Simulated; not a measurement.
# Cr2CS2 MXene monolayer in a perpendicular field, part 2 of 2

Wanted: the out-of-plane response of the Cr2CS2 MXene monolayer. A positive field points along +c.

Plane-wave DFT, PBE-D3(BJ), built-in PAW.

So far. Step 2 (Relaxing the slab): The lattice constant a goes from 2.836 to 3.009 Å.

## 3. Atoms held, field 0

A sawtooth potential applies the field, turning back in the middle of the vacuum. With the dipole correction the typed value is the field outside the slab. The induced dipole is small, so the SCF threshold is tight.

The cell differs from the one that the last finished run ended in (c 41.971 → 23.136 Å).

input.yaml

```yaml
crystal:
  lattice:
    - [3.0090253863, 0.0, 0.0]
    - [-1.5045126931, 2.6058924252, 0.0]
    - [0.0, 0.0, 23.1358389936]
  atoms:
    - { symbol: S, position: [0.3333333333, 0.6666666667, 0.3890068565], spin: -0.04 }
    - { symbol: Cr, position: [0.6666666667, 0.3333333333, 0.4557331887], spin: 0.74 }
    - { symbol: C, position: [0.0, 0.0, 0.5], spin: -0.07 }
    - { symbol: Cr, position: [0.3333333333, 0.6666666667, 0.5442668113], spin: 0.74 }
    - { symbol: S, position: [0.6666666667, 0.3333333333, 0.6109931435], spin: -0.04 }
magnetization:
  spin_polarized: true
kpoints:
  mp_grid: { grid: [18, 18, 1] }
  band_path:
    path: [[0, 0, 0], [0.5, 0, 0], [0.33333333, 0.33333333, 0], [0, 0, 0]]
    npoints: 16
hamiltonian:
  xc: pbe
  dispersion: d3bj
scf:
  occupations: { method: fermi_dirac, width: 0.02585 }
  convergence: { dr2_threshold: 1.0e-10 }
efield:
  axis: 3
  dipole_correction: true
  ramp_position: 0.97
  ramp_width: 0.06
  amplitude: 0
output:
  dos: { projected: true, e_range: [-6, 5] }
  write_potential: true
  write_density: true
  volumetric_format: npy
  elf: true
```

Command:

```
dft run input.yaml --threads 2 --pin off --max-ram 3072MiB --backend cpu --events-out ev --progress --plain --runs-dir out
```

Numbers of over 12 decimals in the logs are rounded to 6 here.

The program printed:

```text
[...]
Crystal: 5 atoms, lattice volume = 181.413 Å³
Basis set: ecut = 420 eV, 3425 PW (Γ)
Bands: 28, of which v1, the nominal top of the filled ones, is band 22 counted from 1 (21 counted from 0)
Symmetry: 6 space group operations
k-points: 37 of 324 (time reversal used)
[...]
Starting moments: Σ|m| = 1.63 μB on 5 of 5 sites
[...]
SCF iter   1: F=—  HF=-8810.139532 eV  |F-HF|=—  |Δ(HF+E_count)|=         —  Δρ=5.99e-2 (↑5.99e-2 ↓4.03e-2)  dr2=1.90e1  dr2_m=2.37e-1  M=0.497 μB ∫|m|=0.628 μB  β_m=0.48  ethr=3.10e-3  p=0.000 e·Å  D=1.05e-13 V/Å  ΔV_dip=-0.00 eV  dr2_dipole=5.95e-9  V_vac-E_F(+/−)=5.16/5.16 eV  ⟨swp⟩=11.2  Hψ=13390  notcnv=0
[...]
efield: sawtooth ramp at fractional position 0.9700 (set: `efield.ramp_position`, or a place that a band, a saddle search or an elastic batch's reference lends), width 0.0600; the density the first Hamiltonian is built on has a dipole p = 0.000 e·Å; the dipole correction subtracts the counter field D = 1.05e-13 V/Å, which shifts the + side's vacuum level by -0.00 eV against the − side's; the planar-averaged density in the ramp window peaks in size at 7.9e-6 e/Å³
[...]
SCF iter   2: F=—  HF=-8810.748652 eV  |F-HF|=—  |Δ(HF+E_count)|=   6.09e-1  Δρ=2.19e-2 (↑2.19e-2 ↓1.75e-2)  dr2=3.15e0  dr2_m=1.74e-2  M=0.638 μB ∫|m|=0.792 μB  β_m=0.39  ethr=3.10e-3  p=-0.000 e·Å  D=-3.49e-6 V/Å  ΔV_dip=0.00 eV  dr2_dipole=1.09e-8  V_vac-E_F(+/−)=4.78/4.78 eV  ⟨swp⟩=3.8  Hψ=5333  notcnv=0  defer=55
density mixer auto → msr1: a metal under ldos (density of states about μ 1.79 of a free-electron gas's, 14 screened modes)
SCF iter   3: F=—  HF=-8813.225570 eV  |F-HF|=—  |Δ(HF+E_count)|=    2.48e0  Δρ=8.44e-3 (↑8.44e-3 ↓7.20e-3)  dr2=2.19e-1  dr2_m=5.04e-2  M=0.935 μB ∫|m|=1.123 μB  β_m=0.51  ethr=3.10e-3  p=-0.000 e·Å  D=-8.40e-6 V/Å  ΔV_dip=0.00 eV  dr2_dipole=5.18e-12  V_vac-E_F(+/−)=4.80/4.80 eV  ⟨swp⟩=4.2  Hψ=5691  notcnv=0  defer=41
[...]
SCF iter  18: F=-8813.519303 eV  HF=-8813.519303 eV  |F-HF|=9.09e-12  |Δ(HF+E_count)|=  2.55e-11  Δρ=6.17e-8 (↑6.17e-8 ↓1.89e-8)  dr2=1.98e-11  dr2_m=1.28e-12  M=1.814 μB ∫|m|=2.245 μB  ethr=1.00e-12  p=0.000 e·Å  D=2.89e-8 V/Å  ΔV_dip=-0.00 eV  dr2_dipole=9.49e-13  V_vac-E_F(+/−)=5.38/5.38 eV  ⟨swp⟩=6.3  Hψ=7045  notcnv=0
SCF 1 converged in 18 iterations: F = -8813.519303 eV  dr2 = 1.98e-11
[...]
NSCF: frozen V_eff on 49 k-points
efield: sawtooth ramp at fractional position 0.9700 (kept from the solve that this one continues, or follows in the run), width 0.0600; the density the first Hamiltonian is built on has a dipole p = 0.000 e·Å; the dipole correction subtracts the counter field D = 2.89e-8 V/Å, which shifts the + side's vacuum level by -0.00 eV against the − side's; the planar-averaged density in the ramp window peaks in size at 7.0e-6 e/Å³
SCF converged after 18 iterations
Magnetization: 1.8136 μB (22.9068 up, 21.0932 down)
Absolute magnetization: 2.2453 μB (∫|ρ↑−ρ↓|, with the PAW one-centre terms)
[...]
Per-site moments (μB) at R_I (Å): [(-0.046973, 0.958679), (0.865609, 0.831877), (-0.081516, 0.831877), (0.865607, 0.831877), (-0.046973, 0.958679)]
Free energy (F): -8813.519303 eV
[...]
Internal energy: -8813.512114 eV  (E = F + TS)
E sigma→0 (E₀):  -8813.515709 eV
Entropy (-TS):   -0.007189 eV (-1.438 meV/atom)
Fermi energy:    0.890683 eV
Dipole field:    D = -0.000001 V/Å  (p = -0.000001 e·Å, saw-weighted, corrected)
Work function:   Φ+ = 5.3834 eV   Φ− = 5.3834 eV
Levels:          The Fermi level and band energies are counted from a zero that moves with the ramp; work functions are not
[...]
--- Band table (eV; the first three rows and the last of 74) ---
  k-point 0 ↑: bands = [... 18 lower, -0.7932, -0.7932, -0.3509, 0.6475, 0.6475, 1.9627, 1.9627, 2.8172, ... 2 higher]
  k-point 1 ↑: bands = [... 18 lower, -0.8661, -0.8100, -0.3811, 0.6361, 0.6592, 1.8260, 1.9934, 2.8963, ... 2 higher]
  k-point 2 ↑: bands = [... 18 lower, -1.0382, -0.8926, -0.4808, 0.5827, 0.6758, 1.5467, 2.0789, 2.5855, ... 2 higher]
  k-point 36 ↓: bands = [... 18 lower, -2.3204, -2.3204, 1.1329, 1.4081, 1.4081, 2.3522, 2.3522, 2.4989, ... 2 higher]
```

Wall time 26 s (2 threads of Intel Xeon Platinum 8559C (Emerald Rapids), shared host); peak memory 0.77 GiB; 51 s of CPU time.

This step gave:

| Item | Value |
| --- | --- |
| energy at zero smearing | -8813.5157 eV |
| total moment | 1.814 μB |
| site moments | -0.04697, 0.8656, -0.08152, 0.8656, -0.04697 μB |
| work function, upper face | 5.383 eV |
| dipole along the normal | -1.35e-6 e·Å |

Running mean over a fixed 2.7 Å (it still follows the layers) of the planar mean; the ramp of the sawtooth is left out. The electron's electrostatic potential energy less the Fermi level by z:

| z (Å) | electron's electrostatic potential energy less the Fermi level (eV) |
| --- | --- |
| 3.5 | 5.38 |
| 4.0 | 5.38 |
| 4.5 | 5.38 |
| 5.0 | 5.38 |
| 5.5 | 5.38 |
| 6.0 | 5.34 |
| 6.5 | 5.20 |
| 7.0 | 4.45 |
| 7.5 | 2.27 |
| 8.0 | -0.404 |
| 8.5 | -2.61 |
| 9.0 | -5.25 |
| 9.5 | -8.13 |
| 10.0 | -9.74 |
| 10.5 | -10.2 |
| 11.0 | -10.8 |
| 11.5 | -11.7 |
| 12.0 | -11.1 |
| 12.5 | -10.3 |
| 13.0 | -9.92 |
| 13.5 | -8.74 |
| 14.0 | -6.08 |
| 14.5 | -3.23 |
| 15.0 | -1.06 |
| 15.5 | 1.54 |
| 16.0 | 3.99 |
| 16.5 | 5.10 |
| 17.0 | 5.32 |
| 17.5 | 5.37 |
| 18.0 | 5.38 |
| 18.5 | 5.38 |
| 19.0 | 5.38 |
| 19.5 | 5.38 |
| 20.0 | 5.38 |

The density of states has structure finer than the step of the table below, so its rows give means over 0.25 eV, whole bins alone (the curve runs from -6 to 1.97 eV). Peaks (eV: height): total -5.450: 14.6, -4.290: 8.10, -0.050: 10.0, 0.310: 8.57, 1.110: 8.97, 1.220: 7.77, 1.500: 10.6; up -5.450: 12.8, -4.570: 5.02, -3.550: 3.66, -2.420: 3.99, -0.050: 9.06, 0.310: 7.34, 0.590: 5.56; down -5.750: 3.56, -5.420: 6.31, -4.290: 5.07, 1.090: 6.88, 1.220: 5.94, 1.500: 10.2, 1.750: 4.99.

Density of states against energy, zero at the Fermi level; means over each step; values in states/eV a cell:

| energy (eV) | total | up | down |
| --- | --- | --- | --- |
| -5.75 | 3.04 | 1.11 | 1.94 |
| -5.50 | 5.47 | 3.34 | 2.13 |
| -5.25 | 3.61 | 1.29 | 2.32 |
| -5.00 | 1.61 | 0.947 | 0.668 |
| -4.75 | 3.07 | 2.16 | 0.912 |
| -4.50 | 4.98 | 3.08 | 1.91 |
| -4.25 | 5.52 | 2.14 | 3.38 |
| -4.00 | 3.25 | 1.36 | 1.89 |
| -3.75 | 2.03 | 1.03 | 1.01 |
| -3.50 | 3.43 | 2.15 | 1.28 |
| -3.25 | 4.10 | 1.89 | 2.21 |
| -3.00 | 3.84 | 1.82 | 2.02 |
| -2.75 | 4.50 | 2.50 | 2.00 |
| -2.50 | 5.28 | 3.18 | 2.10 |
| -2.25 | 4.02 | 1.82 | 2.20 |
| -2.00 | 3.28 | 1.44 | 1.84 |
| -1.75 | 2.06 | 0.815 | 1.24 |
| -1.50 | 2.18 | 1.37 | 0.808 |
| -1.25 | 2.83 | 1.66 | 1.17 |
| -1.00 | 1.77 | 0.846 | 0.923 |
| -0.75 | 2.23 | 1.31 | 0.926 |
| -0.50 | 2.73 | 1.78 | 0.951 |
| -0.25 | 3.18 | 2.53 | 0.653 |
| 0.00 | 3.39 | 2.40 | 0.988 |
| 0.25 | 4.50 | 3.14 | 1.36 |
| 0.50 | 4.32 | 2.98 | 1.34 |
| 0.75 | 2.47 | 1.07 | 1.40 |
| 1.00 | 4.73 | 1.31 | 3.42 |
| 1.25 | 5.86 | 2.40 | 3.46 |
| 1.50 | 5.19 | 1.21 | 3.98 |
| 1.75 | 4.29 | 2.10 | 2.19 |

Projected DOS per atom over height of the atomic layer and energy from the Fermi level. Layers: S Cr C Cr S from below.

Ten even steps from '0' (0.06 states/eV) to '9' (2.00 states/eV), each cell a mean:
```
35153
29192
29192
15051
19091
06060
05050
14041
12021
12021
22022
44044
74147
53135
53135
22022
22222
26862
23432
21112
52625
32323
```
Columns: height of the atomic layer (Å) from 9 to 14.1 (not evenly spaced); rows upwards: energy from the Fermi level (eV) from -5.96 to 1.96.

Projected DOS per atom, spin up over height of the atomic layer and energy from the Fermi level. Layers: S Cr C Cr S from below.

Ten even steps from '0' (0.02 states/eV) to '9' (1.35 states/eV), each cell a mean:
```
23132
12121
23032
13031
19091
06060
06060
03030
11011
12021
12021
23032
54045
42024
32123
22022
12021
24442
14441
11111
42524
21212
```
Columns: height of the atomic layer (Å) from 9 to 14.1 (not evenly spaced); rows upwards: energy from the Fermi level (eV) from -5.96 to 1.96.

Projected DOS per atom, spin down over height of the atomic layer and energy from the Fermi level. Layers: S Cr C Cr S from below.

Ten even steps from '_' (0.03 states/eV) to '@' (1.54 states/eV), each cell a mean:
```
..==__==..
..@@__@@..
..@@__@@..
__--__--__
__--__--__
__::__::__
__..__..__
__..__..__
....__....
__..__..__
..::__::..
--::__::--
==..__..==
--..__..--
--::..::--
....__....
::..::..::
..==**==..
..........
..__..__..
--..==..--
::..::..::
```
Columns: height of the atomic layer (Å) from 9 to 14.1 (not evenly spaced); rows upwards: energy from the Fermi level (eV) from -5.96 to 1.96.

Deep bands are left out, so band numbers here count from the lowest band kept and differ from the log's. The electronic bands at the labelled points (eV, zero at the Fermi level; # counts the bands kept):

| point | up #11 | up #12 | up #13 | up #14 | down #10 | down #11 | down #12 | down #13 |
| --- | --- | --- | --- | --- | --- | --- | --- | --- |
| Γ | -0.24 | -0.24 | 1.07 | 1.07 | -0.09 | 0.55 | 0.55 | 1.09 |
| halfway | -0.55 | -0.28 | 0.60 | 0.84 | -1.25 | 0.25 | 0.78 | 1.31 |
| M | -0.26 | -0.04 | 0.10 | 0.37 | -1.25 | 0.74 | 1.10 | 1.16 |
| halfway | -0.27 | -0.13 | 0.24 | 0.30 | -0.61 | 0.67 | 1.02 | 1.24 |
| K | -0.48 | -0.48 | 0.41 | 0.41 | 0.24 | 0.52 | 0.52 | 1.46 |
| halfway | -1.07 | -0.04 | 0.53 | 0.80 | -0.45 | -0.31 | 1.10 | 1.32 |
| Γ | -0.24 | -0.24 | 1.07 | 1.07 | -0.09 | 0.55 | 0.55 | 1.09 |

Site moment by atom:

| atom | site moment (μB) |
| --- | --- |
| S1 | -0.047 |
| Cr2 | 0.866 |
| C3 | -0.082 |
| Cr4 | 0.866 |
| S5 | -0.047 |

Spin density in the ca plane at fractional y = 0.333, with atoms of Cr and S within 0.2 Å of it.

Ten even steps from '0' (0.0 e/Å³) to '9' (1.3 e/Å³), each cell a mean:
```
00000000000000000000110000000000000000000000
00000000000000000001452000000000000000000000
00000000000000000003894100000000000000000000
00000000000000000001341000000000000000000000
00000000000000000000010000000000000000000000
00000000000000000000000000000000000000000000
00000000000000000000000000000000000000000000
00000000000000000000000000000000000000000000
```
Columns run along c (16.0 Å, from fractional 0.13 to 0.82 of the cell), rows up along a (3.0 Å). Atoms in or near the plane, at fractional coordinates: Cr at (0.46, 0.67), S at (0.61, 0.67).

ELF in the ca plane at fractional y = 0.333, with atoms of Cr and S within 0.2 Å of it. It is the smooth field of the valence electrons, not physical close to the nuclei.

Values, 5 rows by 16 columns, each cell a mean:
```
0.00 0.00 0.00 0.00 0.00 0.02 0.20 0.41 0.37 0.35 0.25 0.49 0.74 0.82 0.28 0.01
0.00 0.00 0.00 0.00 0.00 0.00 0.04 0.14 0.64 0.58 0.16 0.57 0.32 0.91 0.45 0.02
0.00 0.00 0.00 0.00 0.00 0.03 0.21 0.41 0.38 0.35 0.24 0.49 0.72 0.82 0.29 0.01
0.00 0.00 0.00 0.00 0.00 0.12 0.60 0.73 0.34 0.45 0.34 0.22 0.47 0.27 0.04 0.00
0.00 0.00 0.00 0.00 0.00 0.12 0.61 0.75 0.34 0.46 0.34 0.21 0.46 0.25 0.03 0.00
```
Columns run along c (16.0 Å, from fractional 0.08 to 0.77 of the cell), rows up along a (3.0 Å). Atoms in or near the plane, at fractional coordinates: Cr at (0.46, 0.67), S at (0.61, 0.67).

Valence density in the ca plane at fractional y = 0.333, with atoms of Cr and S within 0.2 Å of it. It is the smooth field of the valence electrons, not physical close to the nuclei.

Ten steps, logarithmic in the rise over the least value, from '0' (0 e/Å³) to '9' (18 e/Å³), each cell a mean:
```
00000000000000012223453222122333320000000000
00000000000000001126886311123433421000000000
00000000000000001137997311123422431000000000
00000000000000011125886311123444421000000000
00000000000000112223443222222333310000000000
00000000000000123322222233322222100000000000
00000000000000123322122333332111100000000000
00000000000000122222222222222222110000000000
```
Columns run along c (16.0 Å, from fractional 0.13 to 0.82 of the cell), rows up along a (3.0 Å). Atoms in or near the plane, at fractional coordinates: Cr at (0.46, 0.67), S at (0.61, 0.67).

The work function of the upper face is 5.38 eV.

## 4. Single point, field 0.1 V/Å

input.yaml: that of step 3 with these lines changed.

```diff
@@ -29,5 +29,4 @@
   ramp_width: 0.06
-  amplitude: 0
+  amplitude: 0.1
 output:
-  dos: { projected: true, e_range: [-6, 5] }
   write_potential: true
@@ -35,2 +34 @@
   volumetric_format: npy
-  elf: true
```

The program printed:

```text
[...]
Crystal: 5 atoms, lattice volume = 181.413 Å³
Basis set: ecut = 420 eV, 3425 PW (Γ)
Bands: 28, of which v1, the nominal top of the filled ones, is band 22 counted from 1 (21 counted from 0)
Symmetry: 6 space group operations
k-points: 37 of 324 (time reversal used)
[...]
Starting moments: Σ|m| = 1.63 μB on 5 of 5 sites
[...]
k-point 1 ↑: bands = [... 18 lower, -0.8664, -0.8103, -0.3814, 0.6358, 0.6588, 1.8256, 1.9930, 2.8960, ... 2 higher]
  k-point 2 ↑: bands = [... 18 lower, -1.0385, -0.8930, -0.4810, 0.5824, 0.6755, 1.5463, 2.0786, 2.5852, ... 2 higher]
  k-point 36 ↓: bands = [... 18 lower, -2.3275, -2.3138, 1.1325, 1.4045, 1.4109, 2.3513, 2.3524, 2.4986, ... 2 higher]
[key lines of the parts left out:]
SCF converged after 21 iterations
Magnetization: 1.8137 μB (22.9068 up, 21.0932 down)
Free energy (F): -8813.520877 eV
Fermi energy:    0.890338 eV
Dipole field:    D = 0.031397 V/Å  (p = 0.031477 e·Å, saw-weighted, corrected)
```

Wall time 28 s (2 threads); peak memory 0.76 GiB; 54 s of CPU time.

The dipole is 0.0315 e·Å.

## 5. Single point, field -0.1 V/Å

input.yaml: that of step 4 with these lines changed.

```diff
@@ -29,3 +29,3 @@
   ramp_width: 0.06
-  amplitude: 0.1
+  amplitude: -0.1
 output:
```

The program printed:

```text
[...]
Crystal: 5 atoms, lattice volume = 181.413 Å³
Basis set: ecut = 420 eV, 3425 PW (Γ)
Bands: 28, of which v1, the nominal top of the filled ones, is band 22 counted from 1 (21 counted from 0)
Symmetry: 6 space group operations
k-points: 37 of 324 (time reversal used)
[...]
Starting moments: Σ|m| = 1.63 μB on 5 of 5 sites
[...]
k-point 1 ↑: bands = [... 18 lower, -0.8664, -0.8103, -0.3814, 0.6358, 0.6588, 1.8256, 1.9930, 2.8960, ... 2 higher]
  k-point 2 ↑: bands = [... 18 lower, -1.0385, -0.8930, -0.4810, 0.5824, 0.6755, 1.5463, 2.0786, 2.5852, ... 2 higher]
  k-point 36 ↓: bands = [... 18 lower, -2.3275, -2.3138, 1.1325, 1.4045, 1.4109, 2.3513, 2.3524, 2.4986, ... 2 higher]
[key lines of the parts left out:]
SCF converged after 18 iterations
Magnetization: 1.8137 μB (22.9068 up, 21.0932 down)
Free energy (F): -8813.520877 eV
Fermi energy:    0.890337 eV
Dipole field:    D = -0.031400 V/Å  (p = -0.031480 e·Å, saw-weighted, corrected)
```

Wall time 26 s (2 threads); peak memory 0.76 GiB.

The dipole is -0.0315 e·Å.

## 6. Response, atoms held

This step: plane-wave DFT, PBE-D3(BJ), built-in PAW; response to a field along the normal, atoms held.

The dipoles give the slope, and the difference of two potentials shows where the field is screened.

Numbers from this step:

* equivalent conductor thickness p/(ε₀AE): 7.264 Å
* distance between the outer atoms: 5.136 Å

The dipole of the cell by applied field:

| applied field (V/Å) | dipole of the cell (e·Å) |
| --- | --- |
| -0.1000 | -0.0315 |
| 0.0000 | -1.4e-6 |
| 0.1000 | 0.0315 |

The total moment stays at 1.81 μB for applied field from -0.1 to 0.1 V/Å.

Local field over the applied field, running mean. From the potentials at -0.1 and 0.1 V/Å; running mean over 2.5 Å. The local field over applied field by z:

| z (Å) | local field over applied field |
| --- | --- |
| 4.05 | 1.000 |
| 4.48 | 0.999 |
| 4.92 | 0.997 |
| 5.21 | 0.995 |
| 5.64 | 0.987 |
| 6.07 | 0.967 |
| 6.51 | 0.921 |
| 6.94 | 0.833 |
| 7.23 | 0.748 |
| 7.66 | 0.601 |
| 8.10 | 0.442 |
| 8.53 | 0.285 |
| 8.97 | 0.158 |
| 9.40 | 0.0781 |
| 9.69 | 0.0418 |
| 10.12 | 0.0146 |
| 10.56 | 0.00424 |
| 10.99 | 0.00439 |
| 11.42 | 4.4e-4 |
| 11.71 | 4.3e-4 |
| 12.15 | 0.00439 |
| 12.58 | 0.00424 |
| 13.01 | 0.0146 |
| 13.45 | 0.0418 |
| 13.74 | 0.0781 |
| 14.17 | 0.158 |
| 14.60 | 0.285 |
| 15.04 | 0.442 |
| 15.47 | 0.601 |
| 15.91 | 0.748 |
| 16.20 | 0.833 |
| 16.63 | 0.921 |
| 17.06 | 0.967 |
| 17.50 | 0.987 |
| 17.93 | 0.995 |
| 18.22 | 0.997 |
| 18.65 | 0.999 |
| 19.09 | 1.000 |

Electrons, planar mean, per unit field. The induced electron density by z:

z (Å), induced electron density (e/Å³ per V/Å) and a bar from the least value:
```
     4.05    0.00000 ###############
     4.48    0.00000 ###############
     4.92    0.00001 ###############
     5.21    0.00002 ###############
     5.64    0.00006 ###############
     6.07    0.00015 ################
     6.51    0.00038 #################
     6.94    0.00091 ###################
     7.23    0.00156 #####################
     7.66    0.00298 ###########################
     8.10    0.00369 ##############################
     8.53    0.00189 #######################
     8.97    0.00111 ####################
     9.40    0.00074 ##################
     9.69   -0.00036 ##############
    10.12   -0.00148 #########
    10.56    0.00227 ########################
    10.99   -0.00072 ############
    11.42    0.00004 ###############
    11.71   -0.00004 ###############
    12.15    0.00072 ##################
    12.58   -0.00227 ######
    13.01    0.00148 #####################
    13.45    0.00036 ################
    13.74   -0.00074 ############
    14.17   -0.00111 ##########
    14.60   -0.00189 #######
    15.04   -0.00369 
    15.47   -0.00298 ###
    15.91   -0.00156 #########
    16.20   -0.00091 ###########
    16.63   -0.00038 #############
    17.06   -0.00015 ##############
    17.50   -0.00006 ###############
    17.93   -0.00002 ###############
    18.22   -0.00001 ###############
    18.65    0.00000 ###############
    19.09    0.00000 ###############
```

By hand: between -0.1 and 0.1 V/Å the dipole changes by 0.06296 e·Å, a slope of 0.3148 e·Å²/V. A perfect conductor of thickness t has p = ε₀AEt, so t = 180.95 × 0.3148 / 7.841 = 7.26 Å (e/ε₀ = 180.95 V·Å, A in Å²).

The induced dipole is that of a conductor 7.26 Å thick.

## 7. What came out

```
gap without field                          : none
work function, upper face                  : 5.38 eV
equivalent conductor thickness, atoms held : 7.26 Å
```

The induced dipole equals that of a perfect conductor 7.26 Å thick, while the outer atoms lie 5.14 Å apart. There is no gap over 0.03 eV, with or without the field. For an open d or f shell that can be the fault of a semilocal functional without a Hubbard term. The magnetic order is the one reached from the typed start; other orders were not compared. The MXene's terminations sit over the metal atoms of its far layer; the site over carbon or nitrogen, which some compounds prefer, was not run.

[Logs are printed without paths, hosts, clocks, repeated set-up lines and the standing remarks that a program may print on its own settings, such as how far it seeks lower states.]

[Hosts, paths, dates, database ids (printed as entryN), source tags and the programs' standing remarks are cut or masked in the printed files.]

[Maps of the electrostatic potential energy from the program leave out the sawtooth potential of an applied field or a dipole correction, so their vacuum need not be flat; planar profiles and work functions include it.]

[The density of states shown here was stored with 400 of the rows of the run's finer table, so its peaks can read low, often by over a quarter, or be missed, and its means over a window can be off by a tenth or more.]
